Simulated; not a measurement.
Entries from a set of simulations; values are calculated unless marked as measured.

**NiTe2 monolayer (1T): the cell at rest**

The cell holds 3 atoms: 1 Ni and 2 Te. Its edges and angles: a = 3.644 Å, b = 3.644 Å, c = 30.424 Å, α = 90.0°, β = 90.0°, γ = 120.0°. Vacuum lies along c.

```xyz
3
Lattice="3.6438 0.0000 0.0000 -1.8219 3.1556 0.0000 0.0000 0.0000 30.4240" Properties=species:S:1:pos:R:3
Ni    0.0000    0.0000   10.0000
Te    0.0000    2.1037   11.3743
Te    1.8219    1.0519    8.6257
```

```
method                                       : DFT LDA, scalar-relativistic, plane waves, PAW
program                                      : unnamed code
settings of one run                          : cutoff 420 eV, 15×15×1 k-mesh, Methfessel-Paxton occupations, smearing width 0.15 eV
cost                                         : 4 runs, 41 s in all on 8 threads of Arm Neoverse V2, shared host (the runs of this entry)
notes                                        : This run has no spin polarisation, although Ni can carry a moment. Values taken over the cell’s volume include its vacuum. The program’s warnings: xc potential rough in thin density. The runs are without spin polarisation, although Ni often carries a moment. Spin-orbit coupling is left out, which can matter for the heavy elements here. The starting cell was built on a prototype and not taken from a measurement.
space group after relaxation (within 0.01 Å) : P-3m1
lattice constant a                           : 3.644 Å
lattice constant b                           : 3.644 Å
area per atom                                : 3.83 Å²
```

The largest force component left is 0.016 meV/Å, within the tolerances set. The relaxation keeps the symmetry of its start, so it says nothing on stability against lower symmetry.

[Logs are printed without paths, hosts, clocks, repeated set-up lines and the standing remarks that a program may print on its own settings, such as how far it seeks lower states.]

[Hosts, paths, dates, database ids (printed as entryN), source tags and the programs' standing remarks are cut or masked in the printed files.]
